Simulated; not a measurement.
**The 1T-PbSTe monolayer between two gates**

Wanted: Fermi level and gate voltage of the 1T-PbSTe monolayer as it is charged.

Method: plane-wave DFT, PBE-D3(BJ), built-in PAW, in the first sound run; inputs show where later runs differ.

### Step 1. The starting structure

The cell holds 3 atoms: 1 Te, 1 Pb and 1 S. Its edges and angles: a = 3.646 Å, b = 3.646 Å, c = 36.633 Å, α = 90.0°, β = 90.0°, γ = 120.0°. Vacuum lies along c.

### Step 2. Relaxing the slab

The starting cell is a guess, so the in-plane lattice and the atoms are relaxed first, with the slab cut off from its images along the normal.

File input.yaml:

```yaml
crystal:
  lattice:
    - [3.645692, 0.0, 0.0]
    - [-1.822846, 3.1572618864, 0.0]
    - [0.0, 0.0, 36.6327315422]
  atoms:
    - { symbol: Te, position: [0.6666666667, 0.3333333333, 0.461336059] }
    - { symbol: Pb, position: [0.0, 0.0, 0.5081060458] }
    - { symbol: S, position: [0.3333333333, 0.6666666667, 0.538663941] }
  periodic: [true, true, false]
kpoints:
  mp_grid: { grid: [12, 12, 1] }
hamiltonian:
  xc: pbe
  dispersion: d3bj
scf:
  occupations: { method: fermi_dirac, width: 0.05 }
  convergence: { dr2_threshold: 1.0e-09 }
relax:
  f_tol: 0.004
  max_steps: 90
  cell: {}
output:
  write_potential: true
  write_density: true
  volumetric_format: npy
```

Started as:

```console
$ dft run input.yaml --threads 4 --pin off --max-ram 6144MiB --backend cpu --events-out ev --progress --plain --runs-dir out
```

Numbers of over 12 decimals in the logs are rounded to 6 here.

What it wrote:

```text
Warning: relax.cell: scf.convergence.dr2_threshold = 1e-9 eV is looser than the 1.82172591607e-10 eV advised for a relaxation that steers and ends on the stress (1e-10 eV for each atom of the cell: 3, times the square of relax.cell.stress_2d_tol = 0.05 N/m over 12.8 Å (the atoms' height at the walk's start and 5 Å past either face), 3.896e-2 GPa, over a crystal's default 0.05). What an SCF threshold leaves in a stress goes as its square root, and in the free energy as the threshold itself, and one threshold admits the most on a small cell: [figures from the program's tests cut] Set scf.convergence.dr2_threshold to 1.82172591607e-10 eV or tighter. [rest of the remark cut]
Engine: dft, aarch64-unknown-linux-gnu
Pseudopotentials: kind: paw
Pseudopotential: Te, paw, valence charge 16, recommended cutoff 420 eV (normal), Te.paw
Pseudopotential: Pb, paw, valence charge 14, recommended cutoff 420 eV (normal), Pb.paw
Pseudopotential: S, paw, valence charge 6, recommended cutoff 420 eV (normal), S.paw
Functional definition: PBE
  parameter kappa = 0.804
  parameter beta = 0.066725
  exchange = pbe_x(kappa = kappa, mu = beta*pi^2/3)
  correlation = pbe_c(beta = beta)
Crystal: 3 atoms, lattice volume = 421.658 Å³
Basis set: ecut = 420 eV, 8103 PW (Γ), exchange–correlation on 50×50×500 points (8 copies of the dense FFT grid, shifted against one another)
Bands: 22, of which v1, the nominal top of the filled ones, is band 18 counted from 1 (17 counted from 0)
Symmetry: 6 space group operations
Space group: P3m1 (ITA 156), of the structure as read, at distance tolerance 7.5e-5 Å
k-points: 19 of 144 (time reversal used)
Non-local potential: Te, projectors of the file, l = 0: 2, l = 1: 2, l = 2: 2, l = 3: 2
Non-local potential: Pb, projectors of the file, l = 0: 2, l = 1: 2, l = 2: 2, l = 3: 2
Non-local potential: S, projectors of the file, l = 0: 2, l = 1: 2, l = 2: 2
PAW form: soft (Blöchl's): semilocal exchange-correlation on the pseudo side does not see the compensation charge
PAW one-centre angular grid: Te, 590 points (default); XC on 64 Gauss nodes
PAW one-centre angular grid: Pb, 590 points (default); XC on 64 Gauss nodes
PAW one-centre angular grid: S, 110 points (default); XC on 64 Gauss nodes
Initial density: superposition of atomic densities (neutral atoms: chi_scale 0, normalization atom), corrected by the library's trained network
Initial wavefunctions: pseudopotential atomic-orbital guess
Functional: x = pbe(κ = 0.804, μ = 0.219515), c = pbe(β = 0.066725)
SCF iter   1: F=—  HF=-19786.151583 eV  |F-HF|=—  |Δ(HF+E_count)|=         —  Δρ=1.14e-3  dr2=6.26e-3  ethr=1.77e-3  ⟨swp⟩=21.6  Hψ=4703  notcnv=0
preconditioner: auto → LDOS  [metal: Δε(μ)=0.061 eV  Ē_g=14.488 eV  σ=0.050 eV  W_gap=0.28  n_scr=20 (ndim 8)  ℏωp=9.2 eV  f_vac=0.808  D(μ)=1.51/eV (n_scr^D=8)  β→1.0]
SCF iter   2: F=—  HF=-19786.154605 eV  |F-HF|=—  |Δ(HF+E_count)|=   3.02e-3  Δρ=5.72e-4  dr2=2.69e-3  ethr=1.74e-5  ⟨swp⟩=4.9  Hψ=1464  notcnv=0
SCF iter   3: F=—  HF=-19786.154155 eV  |F-HF|=—  |Δ(HF+E_count)|=   4.49e-4  Δρ=1.96e-4  dr2=2.74e-4  ethr=7.48e-6  ⟨swp⟩=2.7  Hψ=852  notcnv=0
SCF iter   4: F=—  HF=-19786.154129 eV  |F-HF|=—  |Δ(HF+E_count)|=   2.63e-5  Δρ=3.34e-5  dr2=4.81e-6  ethr=7.61e-7  ⟨swp⟩=2.9  Hψ=885  notcnv=0
SCF iter   5: F=—  HF=-19786.154114 eV  |F-HF|=—  |Δ(HF+E_count)|=   1.49e-5  Δρ=1.22e-5  dr2=1.01e-6  ethr=1.34e-8  ⟨swp⟩=4.1  Hψ=1023  notcnv=0
SCF iter   6: F=—  HF=-19786.154103 eV  |F-HF|=—  |Δ(HF+E_count)|=   1.11e-5  Δρ=4.44e-6  dr2=1.53e-7  ethr=2.79e-9  ⟨swp⟩=3.0  Hψ=913  notcnv=0
SCF iter   7: F=—  HF=-19786.154103 eV  |F-HF|=—  |Δ(HF+E_count)|=   8.31e-8  Δρ=1.45e-6  dr2=4.48e-8  ethr=4.26e-10  ⟨swp⟩=2.7  Hψ=810  notcnv=0
SCF iter   8: F=—  HF=-19786.154103 eV  |F-HF|=—  |Δ(HF+E_count)|=   8.68e-9  Δρ=4.00e-7  dr2=2.66e-9  ethr=1.24e-10  ⟨swp⟩=3.4  Hψ=770  notcnv=0
SCF iter   9: F=-19786.154103 eV  HF=-19786.154103 eV  |F-HF|=1.72e-9  |Δ(HF+E_count)|=   6.03e-9  Δρ=1.74e-7  dr2=1.58e-10  ethr=2.78e-12  ⟨swp⟩=13.1  Hψ=3580  notcnv=0
SCF 1 converged in 9 iterations: F = -19786.154103 eV  dr2 = 1.58e-10
  greatest PAW one-centre occupation: 0.998 electrons in one spin orbital (limit 2), on the Te atom at site 0 (counted from 0), in its partial waves of l = 2
relax step   1: F+E_penalty+E_count = -19786.15410304 eV  Δ(F+E_penalty+E_count) = +0.000e0 eV  max|allowed force component| = 6.030e0 eV/Å  Δτ_max = 0.0000 Å  P = +22.196 N/m  Ω = 421.658 Å³  fix = [c, alpha, beta]  reactions: c +0.000 N/m  (9 SCF iters, accepted)
Crystal: 3 atoms, lattice volume = 429.642 Å³
Basis set: ecut = 420 eV, 8427 PW (Γ), exchange–correlation on 50×50×500 points (8 copies of the dense FFT grid, shifted against one another)
Initial density: handed on by an earlier stage of this run
Initial wavefunctions: those handed on with the density
iter 1 solved again at ethr=4.02e-4 eV; its pass at ethr=3.10e-3 eV (dr2=1.45e-1 eV) is discarded
SCF iter   1: F=—  HF=-19787.957057 eV  |F-HF|=—  |Δ(HF+E_count)|=         —  Δρ=3.94e-3  dr2=1.45e-1  ethr=4.02e-4  ⟨swp⟩=2.2  Hψ=3979  notcnv=0
preconditioner: auto → LDOS  [metal: Δε(μ)=0.032 eV  Ē_g=13.878 eV  σ=0.050 eV  W_gap=0.16  n_scr=20 (ndim 8)  ℏωp=9.1 eV  f_vac=0.798  D(μ)=1.58/eV (n_scr^D=8)  β→1.0]
SCF iter   2: F=—  HF=-19787.942179 eV  |F-HF|=—  |Δ(HF+E_count)|=   1.49e-2  Δρ=1.78e-3  dr2=2.46e-2  ethr=4.02e-4  ⟨swp⟩=4.3  Hψ=1011  notcnv=0
SCF iter   3: F=—  HF=-19787.936762 eV  |F-HF|=—  |Δ(HF+E_count)|=   5.42e-3  Δρ=6.65e-4  dr2=6.44e-3  ethr=6.84e-5  ⟨swp⟩=3.3  Hψ=885  notcnv=0
SCF iter   4: F=—  HF=-19787.935722 eV  |F-HF|=—  |Δ(HF+E_count)|=   1.04e-3  Δρ=1.91e-4  dr2=6.56e-4  ethr=1.79e-5  ⟨swp⟩=2.8  Hψ=713  notcnv=0
SCF iter   5: F=—  HF=-19787.935656 eV  |F-HF|=—  |Δ(HF+E_count)|=   6.58e-5  Δρ=4.65e-5  dr2=2.53e-5  ethr=1.82e-6  ⟨swp⟩=2.9  Hψ=812  notcnv=0
SCF iter   6: F=—  HF=-19787.935670 eV  |F-HF|=—  |Δ(HF+E_count)|=   1.45e-5  Δρ=1.55e-5  dr2=1.19e-6  ethr=7.03e-8  ⟨swp⟩=3.6  Hψ=966  notcnv=0
SCF iter   7: F=—  HF=-19787.935659 eV  |F-HF|=—  |Δ(HF+E_count)|=   1.08e-5  Δρ=4.30e-6  dr2=1.06e-7  ethr=3.31e-9  ⟨swp⟩=3.2  Hψ=912  notcnv=0
SCF iter   8: F=—  HF=-19787.935660 eV  |F-HF|=—  |Δ(HF+E_count)|=   1.64e-7  Δρ=1.26e-6  dr2=6.93e-9  ethr=2.95e-10  ⟨swp⟩=3.6  Hψ=990  notcnv=0
SCF iter   9: F=-19787.935660 eV  HF=-19787.935660 eV  |F-HF|=2.55e-9  |Δ(HF+E_count)|=   4.71e-8  Δρ=3.92e-7  dr2=6.76e-10  ethr=2.78e-12  ⟨swp⟩=13.4  Hψ=3777  notcnv=0
SCF 2 converged in 9 iterations: F = -19787.935660 eV  dr2 = 6.76e-10
[...]
SCF 3 converged in 10 iterations: F = -19788.734413 eV  dr2 = 8.13e-10
relax step   3: F+E_penalty+E_count = -19788.73441276 eV  Δ(F+E_penalty+E_count) = -7.988e-1 eV  max|allowed force component| = 1.023e0 eV/Å  Δτ_max = 0.1662 Å  P = +4.268 N/m  Ω = 446.830 Å³  energy of the carried Pulay correction = -6.744e-4 eV  fix = [c, alpha, beta]  reactions: c +0.000 N/m  (10 SCF iters, accepted)
[...]
relax step   4: F+E_penalty+E_count = -19788.90041660 eV  Δ(F+E_penalty+E_count) = -1.660e-1 eV  max|allowed force component| = 5.363e-1 eV/Å  Δτ_max = 0.0766 Å  P = +1.198 N/m  Ω = 463.177 Å³  energy of the carried Pulay correction = -1.092e-3 eV  fix = [c, alpha, beta]  reactions: c +0.000 N/m  (10 SCF iters, accepted)
[...]
relax step   5: F+E_penalty+E_count = -19788.97490593 eV  Δ(F+E_penalty+E_count) = -7.449e-2 eV  max|allowed force component| = 2.282e-2 eV/Å  Δτ_max = 0.2000 Å  P = -0.859 N/m  Ω = 466.961 Å³  energy of the carried Pulay correction = -1.186e-3 eV  fix = [c, alpha, beta]  reactions: c -0.000 N/m  (10 SCF iters, accepted)
[...]
relax step   6: F+E_penalty+E_count = -19788.98306615 eV  Δ(F+E_penalty+E_count) = -8.160e-3 eV  max|allowed force component| = 5.975e-2 eV/Å  Δτ_max = 0.0167 Å  P = -0.475 N/m  Ω = 459.245 Å³  energy of the carried Pulay correction = -9.929e-4 eV  fix = [c, alpha, beta]  reactions: c -0.000 N/m  (8 SCF iters, accepted)
[...]
relax step   7: F+E_penalty+E_count = -19788.98649371 eV  Δ(F+E_penalty+E_count) = -3.428e-3 eV  max|allowed force component| = 2.521e-2 eV/Å  Δτ_max = 0.0246 Å  P = +0.027 N/m  Ω = 450.717 Å³  energy of the carried Pulay correction = -7.751e-4 eV  fix = [c, alpha, beta]  reactions: c +0.000 N/m  (8 SCF iters, accepted)
[...]
relax step   8: F+E_penalty+E_count = -19788.98654192 eV  Δ(F+E_penalty+E_count) = -4.820e-5 eV  max|allowed force component| = 2.342e-3 eV/Å  Δτ_max = 0.0024 Å  P = +0.005 N/m  Ω = 451.053 Å³  energy of the carried Pulay correction = -7.838e-4 eV  fix = [c, alpha, beta]  reactions: c +0.000 N/m  (6 SCF iters, accepted)
Basis set: ecut = 420 eV, 8835 PW (Γ), exchange–correlation on 54×54×500 points (8 copies of the dense FFT grid, shifted against one another)
Initial wavefunctions: pseudopotential atomic-orbital guess (no wavefunctions were taken with the density)
iter 1 solved again at ethr=1.47e-6 eV; its pass at ethr=3.10e-3 eV (dr2=5.30e-4 eV) is discarded
SCF iter   1: F=—  HF=-19788.984909 eV  |F-HF|=—  |Δ(HF+E_count)|=         —  Δρ=1.06e-4  dr2=1.95e-6  ethr=1.47e-6  ⟨swp⟩=5.4  Hψ=4935  notcnv=0
eigensolver tolerance schedule: the retry pair's looser diagonalisation over-reported the residual by 271.40 of it (diagonalisation noise at 0.15 of the residual, at the tolerance the schedule requests for it); recorded, not acted on — ethr = c·dr2/N_el stays at c = 1.0e-1
preconditioner: auto → LDOS  [metal: Δε(μ)=0.103 eV  Ē_g=12.572 eV  σ=0.050 eV  W_gap=0.44  n_scr=20 (ndim 8)  ℏωp=8.9 eV  f_vac=0.777  D(μ)=2.67/eV (n_scr^D=12)  β→1.0]
SCF iter   2: F=—  HF=-19788.987182 eV  |F-HF|=—  |Δ(HF+E_count)|=   2.27e-3  Δρ=9.95e-6  dr2=4.66e-7  ethr=5.41e-9  ⟨swp⟩=4.2  Hψ=1211  notcnv=0
SCF iter   3: F=—  HF=-19788.987175 eV  |F-HF|=—  |Δ(HF+E_count)|=   7.44e-6  Δρ=3.78e-6  dr2=3.52e-8  ethr=1.29e-9  ⟨swp⟩=2.3  Hψ=767  notcnv=0
SCF iter   4: F=—  HF=-19788.987181 eV  |F-HF|=—  |Δ(HF+E_count)|=   6.69e-6  Δρ=8.24e-7  dr2=3.55e-9  ethr=9.77e-11  ⟨swp⟩=4.0  Hψ=1159  notcnv=0
SCF iter   5: F=-19788.987182 eV  HF=-19788.987182 eV  |F-HF|=1.44e-8  |Δ(HF+E_count)|=   4.88e-7  Δρ=3.12e-7  dr2=6.05e-10  ethr=2.78e-12  ⟨swp⟩=17.3  Hψ=3960  notcnv=0
SCF 9 converged in 5 iterations: F = -19788.987182 eV  dr2 = 6.05e-10
relax step   9: F+E_penalty+E_count = -19788.98718178 eV  Δ(F+E_penalty+E_count) = -6.399e-4 eV  max|allowed force component| = 2.357e-3 eV/Å  Δτ_max = 0.0000 Å  P = +0.001 N/m  Ω = 451.053 Å³  fix = [c, alpha, beta]  reactions: c +0.000 N/m  stress off target by 1.39e-3 N/m on what of the cell is left free  SCF on the basis re-selected at this cell (its energy is not comparable with the rows above)  (5 SCF iters)
basis re-selected at this cell: Δ(F+E_penalty+E_count) = -6.399e-4 eV, ΔP = -0.004 N/m vs the last step (what re-selecting the basis moved, of the pressure what is left beyond the Pulay correction that the steps carried, after the strain that the cell walked since its last selection, with what the two solves' SCF thresholds leave and, on support functions, any second-order correction that the steps lacked; it is no measure of the basis error at this ecutwfc). The dense FFT grid was sized anew with the basis: this SCF ran on 27×27×250 points, the steps before it on 25×25×250, so part of this shift can come from that change (see relax.cell in the input reference). [rest of the remark cut]
WARN: The input density's exchange-correlation potential varies sharply where the density is thin. Do not read a vacuum level from v_tot or v_xc, or from such a field of the output density. On a cell that repeats whose density bears no net charge and no dipole along the vacuum's axis use v_es (v_loc + v_h of the components); under efield.dipole_correction with no amplitude use v_es + v_field, which holds any external [...]
SCF converged after 5 iterations
Free energy (F): -19788.987182 eV
Harris-Foulkes:  -19788.987182 eV  (|F-HF|=1.44e-8)
Internal energy: -19788.964793 eV  (E = F + TS)
E sigma→0 (E₀):  -19788.975987 eV
Entropy (-TS):   -0.022389 eV (-7.463 meV/atom)
Fermi energy:    -5.582254 eV
--- Per-component energies (eV) ---
  E_band       = -811.087943
  E_kinetic    = 574.147367
  E_local      = -71612.777523  (includes V_loc(G=0)·N_el)
  E_nonlocal   = 69.130609
  E_hartree    = 35600.615922
  E_xc         = -440.036617
  E_vxc        = -321.171066  (∫ρ·V_xc dr)
  E_paw        = -15669.502056  (= ΣΔE_a)
  E_vpaw       = -721.649474  (= ΣTr[D̂ρ^β])
  E_aug_tail   = -0.000136  (compensation charges beyond the density's cutoff)
  E_ewald      = 31690.253528
  E_disp       = -0.795887  (pairwise vdW)
  E_smearing   = -0.022389  (= −TS)
  E_closure    = -0.000000  (closes the sum)
  Σ components = -19788.987182   (vs F -19788.987182, Δ=0.00e0)
--- Forces (eV/Å), atoms counted from 1 ---
  atom   1  Te     0.00000000     0.00000000    -0.00235383
  atom   2  Pb     0.00000000    -0.00000000     0.00226157
  atom   3  S      0.00000000     0.00000000     0.00010198
  max |Σ_I F_I| component: 9.72e-6 eV/Å
--- 2D stress c σ (N/m, compression-positive) ---
        0.001385      -0.000000       0.000000
       -0.000000       0.001385       0.000000
        0.000000       0.000000       0.000000
  P = ½ c Tr σ = 0.0014 N/m
--- Band table (eV; the first three rows and the last of 19) ---
  k-point 0: bands = [... 14 lower, -6.4447, -6.4447, -5.4631, -4.2456, -4.2456, -2.1490, -0.6380, -0.5368]
  k-point 1: bands = [... 14 lower, -6.8940, -6.5265, -5.3439, -4.7030, -4.3621, -1.8688, -1.0587, -0.4892]
  k-point 2: bands = [... 14 lower, -7.4900, -6.7401, -6.0768, -4.9493, -4.6443, -2.0106, -1.1409, -0.3955]
  k-point 18: bands = [... 14 lower, -8.7466, -8.6721, -7.5070, -6.5843, -6.1449, -2.4044, -2.1711, -0.5837]
  the weakly bound empty levels are not read free of the cell's end (no_gap_told)
--- Relaxed structure (8 steps of the walk, 8 accepted, 1 SCFs on fresh bases) ---
  F+E_penalty+E_count = -19788.98718178 eV   max|allowed force component| = 2.357e-3 eV/Å   (the final SCF, on the basis selected at the relaxed cell)
  cell:  # Å, volume = 451.0534 Å³
    - [3.770631, 0, 0]
    - [-1.885315, 3.265462, 0]
    - [0, 0, 36.6327315422]
  atoms:
    - { symbol: Te, position: [0.666667, 0.333333, 0.443119] }
    - { symbol: Pb, position: [7.006858966674755e-19, 1.4013717933349514e-18, 0.511370] }
    - { symbol: S, position: [0.333333, 0.666667, 0.553618] }
```

Run time: 57 s. Hardware: 4 threads of Arm Neoverse V1, shared host; peak memory 0.8 GiB; 3.7 min of CPU time.

Step by step:

```tsv
step	energy less that of the first step (eV)	largest force component (eV/Å)	volume (Å³)
1	0.0000	6.0297	421.66
2	-1.7816	3.1942	429.64
3	-2.5803	1.0229	446.83
4	-2.7463	0.5363	463.18
5	-2.8208	0.0228	466.96
6	-2.8290	0.0597	459.25
7	-2.8324	0.0252	450.72
8	-2.8324	0.0023	451.05
9*	-2.8331	0.0024	451.05
```

Relaxation steps marked * repeat the geometry before them on a plane-wave basis chosen anew for their cell, so energy and pressure can jump there.

The run keeps the 6 symmetry operations that it works with, so distortions that break them were not tested.

```tsv
cell as run	before	after	change
a (Å)	3.646	3.771	+3.4 %
b (Å)	3.646	3.771	+3.4 %
```

The atoms that moved most (Å, along periodic axes as changes of fractional coordinates times the final cell, across vacuum about the mean position):

```tsv
atom	dx	dy	dz	length
Te1	0.000	0.000	-0.667	0.667
S3	0.000	0.000	0.548	0.548
Pb2	0.000	0.000	0.120	0.120
```

The relaxed structure:

```xyz
3
Lattice="3.7706 0.0000 0.0000 -1.8853 3.2655 0.0000 0.0000 0.0000 36.6327" Properties=species:S:1:pos:R:3
Te    1.8853    1.0885   16.2326
Pb    0.0000    0.0000   18.7329
S     0.0000    2.1770   20.2805
```

This step gave:

| Quantity | Value |
| --- | --- |
| energy at zero smearing | -19788.9760 eV |

The lattice constant a goes from 3.646 to 3.771 Å.

(Continued in part 2 of 3.)

[Logs are printed without paths, hosts, clocks, repeated set-up lines and the standing remarks that a program may print on its own settings, such as how far it seeks lower states.]

[Hosts, paths, dates, database ids (printed as entryN), source tags and the programs' standing remarks are cut or masked in the printed files.]

[Maps of the electrostatic potential energy from the program leave out the sawtooth potential of an applied field or a dipole correction, so their vacuum need not be flat; planar profiles and work functions include it.]
